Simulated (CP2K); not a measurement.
# Near-edge X-ray absorption of fumaronitrile by TDDFT, part 2 of 2

Where do the core excitations of fumaronitrile lie (N K edge), and which settings decide that?

CP2K 2026.2; core excitations of fumaronitrile by linear-response TDDFT with core-valence separation.

So far. Step 4 (GW2X correction, N K edge): Against PBEh(45%) in aug-cc-pVDZ, the leading line moves by +5.25 eV, to 399.88 eV. Step 5 (Another functional, N K edge): Against PBEh(45%) in aug-cc-pVDZ, the leading line moves by -7.03 eV, to 387.60 eV; the strength of N1's goes from 0.0449 to 0.0284. The next line of N1 over the strength cut lies 1.74 eV higher, against 1.10.

### Step 6. GW2X on another functional, N K edge

Level of this step: core excitations by linear-response TDDFT with core-valence separation, all-electron GAPW, PBE0, GW2X correction of the core level (CP2K).

Changed: functional from PBEh(45%) to PBE0 and GW2X switched on. The orbitals of the earlier run with this functional and basis are copied in, so most of the SCF is skipped.

Input file run.inp:

```
&GLOBAL
  PROJECT mol
  RUN_TYPE ENERGY
  PRINT_LEVEL LOW
  PREFERRED_DIAG_LIBRARY SCALAPACK
&END GLOBAL
&FORCE_EVAL
  &DFT
    BASIS_SET_FILE_NAME EMSL_BASIS_SETS
    POTENTIAL_FILE_NAME POTENTIAL
    AUTO_BASIS RI_XAS MEDIUM
    CHARGE 0
    &MGRID
      CUTOFF 300
      REL_CUTOFF 50
      NGRIDS 5
    &END MGRID
    &QS
      METHOD GAPW
    &END QS
    &POISSON
      PERIODIC NONE
      PSOLVER WAVELET
    &END POISSON
    &SCF
      SCF_GUESS RESTART
      EPS_SCF 1.0E-07
      MAX_SCF 60
    &END SCF
    &XC
      &XC_FUNCTIONAL
        &HYB_GGA_XC_PBEH
        &END HYB_GGA_XC_PBEH
      &END XC_FUNCTIONAL
      &HF
        FRACTION 0.25
        &MEMORY
          MAX_MEMORY 3600
        &END MEMORY
      &END HF
    &END XC
    &XAS_TDP
      &DONOR_STATES
        DEFINE_EXCITED BY_INDEX
        ATOM_LIST 1
        STATE_TYPES 1s
        N_SEARCH 6
        LOCALIZE
      &END DONOR_STATES
      TAMM_DANCOFF T
      N_EXCITED 30
      GRID N 150 200
      &KERNEL
        RI_REGION 3
        &XC_FUNCTIONAL
          &HYB_GGA_XC_PBEH
          &END HYB_GGA_XC_PBEH
        &END XC_FUNCTIONAL
        &EXACT_EXCHANGE
          FRACTION 0.25
        &END EXACT_EXCHANGE
      &END KERNEL
      &GW2X
      &END GW2X
    &END XAS_TDP
    &LOCALIZE
    &END LOCALIZE
  &END DFT
  &SUBSYS
    &CELL
      ABC 14 14 14
      PERIODIC NONE
    &END CELL
    &TOPOLOGY
      &CENTER_COORDINATES
      &END CENTER_COORDINATES
    &END TOPOLOGY
    &COORD
      N     2.966510    0.537879   -0.180643
      C     1.866681    0.203036    0.029859
      C     0.545664   -0.233134    0.326191
      C    -0.545664    0.233134   -0.326191
      C    -1.866681   -0.203036   -0.029859
      N    -2.966510   -0.537879    0.180643
      H     0.445609   -0.975563    1.119656
      H    -0.445609    0.975563   -1.119656
    &END COORD
    &KIND N
      BASIS_SET aug-cc-pVDZ
      POTENTIAL ALL
    &END KIND
    &KIND C
      BASIS_SET aug-cc-pVDZ
      POTENTIAL ALL
    &END KIND
    &KIND H
      BASIS_SET aug-cc-pVDZ
      POTENTIAL ALL
    &END KIND
  &END SUBSYS
&END FORCE_EVAL
```

The run is started by

```console
$ OMP_NUM_THREADS=2 cp2k.psmp -i run.inp -o run.out
```

Numbers of over 12 decimals in the logs are rounded to 6 here.

The log of the run:

```text
 [... SCF ...]
 Total energy:                                              -262.787115
 [...]
  # Start of calculations for donor state of type 1s for atom   1 of kind N
    The following localized MO(s) have been associated with the donor state(s)
    based on the overlap with the components of a minimal STO basis:
                                             Spin   MO index     overlap(sum)
                                                1          1          0.99265
[...]
4                        0.000151
      Final GW2X shift for this donor MO (eV):  13.690318
    Calculations done:
    First singlet XAS excitation energy (eV):                401.293304
    Ionization potentials for XPS (GW2X):                    406.653780
  !===========================================================================!
  !     End of TDDFPT driven X-rays absorption spectroscopy calculations      !
  !===========================================================================!
 ENERGY| Total FORCE_EVAL ( QS ) energy [hartree]           -261.492780
```

The job ended after 18 s (2 threads of Arm Neoverse V1, shared host; peak memory 1.8 GiB; 30 s of CPU time).

The closing ENERGY line (-261.493 Ha) differs from the SCF total energy (-262.787 Ha); it is printed after the GW2X step and isn't used here.

Against PBEh(45%) in aug-cc-pVDZ, the leading line moves by +6.66 eV, to 401.29 eV. The next line of N1 over the strength cut lies 1.74 eV higher, against 1.10.

```
atom  GW2X shift (eV)  core ionisation energy (eV)  leading line (eV)  term value (eV)
  N1            13.69                       406.65             401.29             5.36
```

### Step 7. Another basis, N K edge

Changed: basis from aug-cc-pVDZ to 6-31G*.

Input file run.inp:

```
&GLOBAL
  PROJECT mol
  RUN_TYPE ENERGY
  PRINT_LEVEL LOW
  PREFERRED_DIAG_LIBRARY SCALAPACK
&END GLOBAL
&FORCE_EVAL
  &DFT
    BASIS_SET_FILE_NAME EMSL_BASIS_SETS
    POTENTIAL_FILE_NAME POTENTIAL
    AUTO_BASIS RI_XAS MEDIUM
    CHARGE 0
    &MGRID
      CUTOFF 300
      REL_CUTOFF 50
      NGRIDS 5
    &END MGRID
    &QS
      METHOD GAPW
    &END QS
    &POISSON
      PERIODIC NONE
      PSOLVER WAVELET
    &END POISSON
    &SCF
      SCF_GUESS ATOMIC
      EPS_SCF 1.0E-07
      MAX_SCF 60
    &END SCF
    &XC
      &XC_FUNCTIONAL
        &HYB_GGA_XC_PBEH
          _BETA 0.45
        &END HYB_GGA_XC_PBEH
      &END XC_FUNCTIONAL
      &HF
        FRACTION 0.45
        &MEMORY
          MAX_MEMORY 3600
        &END MEMORY
      &END HF
    &END XC
    &XAS_TDP
      &DONOR_STATES
        DEFINE_EXCITED BY_INDEX
        ATOM_LIST 1
        STATE_TYPES 1s
        N_SEARCH 6
        LOCALIZE
      &END DONOR_STATES
      TAMM_DANCOFF T
      N_EXCITED 30
      GRID N 150 200
      &KERNEL
        RI_REGION 3
        &XC_FUNCTIONAL
          &HYB_GGA_XC_PBEH
            _BETA 0.45
          &END HYB_GGA_XC_PBEH
        &END XC_FUNCTIONAL
        &EXACT_EXCHANGE
          FRACTION 0.45
        &END EXACT_EXCHANGE
      &END KERNEL
    &END XAS_TDP
    &LOCALIZE
    &END LOCALIZE
  &END DFT
  &SUBSYS
    &CELL
      ABC 14 14 14
      PERIODIC NONE
    &END CELL
    &TOPOLOGY
      &CENTER_COORDINATES
      &END CENTER_COORDINATES
    &END TOPOLOGY
    &COORD
      N     2.966510    0.537879   -0.180643
      C     1.866681    0.203036    0.029859
      C     0.545664   -0.233134    0.326191
      C    -0.545664    0.233134   -0.326191
      C    -1.866681   -0.203036   -0.029859
      N    -2.966510   -0.537879    0.180643
      H     0.445609   -0.975563    1.119656
      H    -0.445609    0.975563   -1.119656
    &END COORD
    &KIND N
      BASIS_SET 6-31G*
      POTENTIAL ALL
    &END KIND
    &KIND C
      BASIS_SET 6-31G*
      POTENTIAL ALL
    &END KIND
    &KIND H
      BASIS_SET 6-31G*
      POTENTIAL ALL
    &END KIND
  &END SUBSYS
&END FORCE_EVAL
```

The log of the run:

```text
 [... SCF ...]
 Total energy:                                              -262.755226
 [...]
  # Start of calculations for donor state of type 1s for atom   1 of kind N
    The following localized MO(s) have been associated with the donor state(s)
    based on the overlap with the components of a minimal STO basis:
                                             Spin   MO index     overlap(sum)
                                                1          1          0.99579
    The next best overlap for spin 1 is 0.00000 for MO with index    1
    Mulliken population analysis retricted to the associated MO(s) yields:
                                                  Spin  MO index     charge
                                                     1         1      0.996
    Calculations done:
    First singlet XAS excitation energy (eV):                394.707355
  !===========================================================================!
  !     End of TDDFPT driven X-rays absorption spectroscopy calculations      !
  !===========================================================================!
 ENERGY| Total FORCE_EVAL ( QS ) energy [hartree]           -262.755226
```

Elapsed: 42 s, on 2 threads; peak memory 1.5 GiB; 63 s of CPU time.

Against PBEh(45%) in aug-cc-pVDZ, the leading line moves by +0.08 eV, to 394.71 eV.

```
                     atom  energy (eV)  states  strength, one atom
N1 (bonded to C), 2 alike       394.71       1              0.0444
                                395.79       1              0.0550
                                400.04       1              0.0131
                                400.92       1              0.0039
```

### Step 8. Full TDDFT, N K edge

Changed: the Tamm–Dancoff approximation dropped. The orbitals of the earlier run with this functional and basis are copied in, so most of the SCF is skipped.

Input file run.inp:

```
&GLOBAL
  PROJECT mol
  RUN_TYPE ENERGY
  PRINT_LEVEL LOW
  PREFERRED_DIAG_LIBRARY SCALAPACK
&END GLOBAL
&FORCE_EVAL
  &DFT
    BASIS_SET_FILE_NAME EMSL_BASIS_SETS
    POTENTIAL_FILE_NAME POTENTIAL
    AUTO_BASIS RI_XAS MEDIUM
    CHARGE 0
    &MGRID
      CUTOFF 300
      REL_CUTOFF 50
      NGRIDS 5
    &END MGRID
    &QS
      METHOD GAPW
    &END QS
    &POISSON
      PERIODIC NONE
      PSOLVER WAVELET
    &END POISSON
    &SCF
      SCF_GUESS RESTART
      EPS_SCF 1.0E-07
      MAX_SCF 60
    &END SCF
    &XC
      &XC_FUNCTIONAL
        &HYB_GGA_XC_PBEH
          _BETA 0.45
        &END HYB_GGA_XC_PBEH
      &END XC_FUNCTIONAL
      &HF
        FRACTION 0.45
        &MEMORY
          MAX_MEMORY 3600
        &END MEMORY
      &END HF
    &END XC
    &XAS_TDP
      &DONOR_STATES
        DEFINE_EXCITED BY_INDEX
        ATOM_LIST 1
        STATE_TYPES 1s
        N_SEARCH 6
        LOCALIZE
      &END DONOR_STATES
      TAMM_DANCOFF F
      N_EXCITED 30
      GRID N 150 200
      &KERNEL
        RI_REGION 3
        &XC_FUNCTIONAL
          &HYB_GGA_XC_PBEH
            _BETA 0.45
          &END HYB_GGA_XC_PBEH
        &END XC_FUNCTIONAL
        &EXACT_EXCHANGE
          FRACTION 0.45
        &END EXACT_EXCHANGE
      &END KERNEL
    &END XAS_TDP
    &LOCALIZE
    &END LOCALIZE
  &END DFT
  &SUBSYS
    &CELL
      ABC 14 14 14
      PERIODIC NONE
    &END CELL
    &TOPOLOGY
      &CENTER_COORDINATES
      &END CENTER_COORDINATES
    &END TOPOLOGY
    &COORD
      N     2.966510    0.537879   -0.180643
      C     1.866681    0.203036    0.029859
      C     0.545664   -0.233134    0.326191
      C    -0.545664    0.233134   -0.326191
      C    -1.866681   -0.203036   -0.029859
      N    -2.966510   -0.537879    0.180643
      H     0.445609   -0.975563    1.119656
      H    -0.445609    0.975563   -1.119656
    &END COORD
    &KIND N
      BASIS_SET aug-cc-pVDZ
      POTENTIAL ALL
    &END KIND
    &KIND C
      BASIS_SET aug-cc-pVDZ
      POTENTIAL ALL
    &END KIND
    &KIND H
      BASIS_SET aug-cc-pVDZ
      POTENTIAL ALL
    &END KIND
  &END SUBSYS
&END FORCE_EVAL
```

The log of the run:

```text
 [... SCF ...]
 Total energy:                                              -262.791553
 [...]
  # Start of calculations for donor state of type 1s for atom   1 of kind N
    The following localized MO(s) have been associated with the donor state(s)
    based on the overlap with the components of a minimal STO basis:
                                             Spin   MO index     overlap(sum)
                                                1          1          0.99397
    The next best overlap for spin 1 is 0.00000 for MO with index    1
    Mulliken population analysis retricted to the associated MO(s) yields:
                                                  Spin  MO index     charge
                                                     1         1      0.994
    Calculations done:
    First singlet XAS excitation energy (eV):                394.633241
  !===========================================================================!
  !     End of TDDFPT driven X-rays absorption spectroscopy calculations      !
  !===========================================================================!
 ENERGY| Total FORCE_EVAL ( QS ) energy [hartree]           -262.791553
```

The job ended after 16 s (2 threads; peak memory 1.8 GiB).

Against PBEh(45%) in aug-cc-pVDZ, the leading lines stay where they were.

### Step 9. The N K edge level by level

```
           level  exact exchange (%)  N1 (eV)
            PBE0                  25   387.60
       PBEh(45%)                  45   394.63
     PBE0 + GW2X                  25   401.29
PBEh(45%) + GW2X                  45   399.88
```

Leading lines.

### Step 10. Summary of results

* N 1s ionisation energy, PBEh(45%) + GW2X: N1 406.96 eV
* N K edge, leading lines, PBEh(45%) + GW2X: N1 399.88 eV

In words: With GW2X the ionisation energy of N1 follows the functional less (406.65 and 406.96 eV) than the term value does (5.36 and 7.08 eV). At the N K edge the leading line of N1 moves from 387.6 eV (PBE0) to 394.6 eV (PBEh(45%)); with GW2X it lies at 401.3 eV (PBE0) and 399.9 eV (PBEh(45%)). Lines are vertical, at one geometry, with no vibrational structure. GW2X ionisation energies and lines can be off by 1 to 2 eV either way, and a good line position may hide errors that cancel. These values hold no scalar relativity, about 0.2 eV for N 1s. Rydberg lines, and the discretised continuum above threshold, depend on the basis and the box.

[Banner, clock and machine lines of the logs are left out without a mark of their own.]

[Logs are printed without paths, hosts, clocks, repeated set-up lines and the standing remarks that a program may print on its own settings, such as how far it seeks lower states.]

[Hosts, paths, dates, database ids (printed as entryN), source tags and the programs' standing remarks are cut or masked in the printed files.]
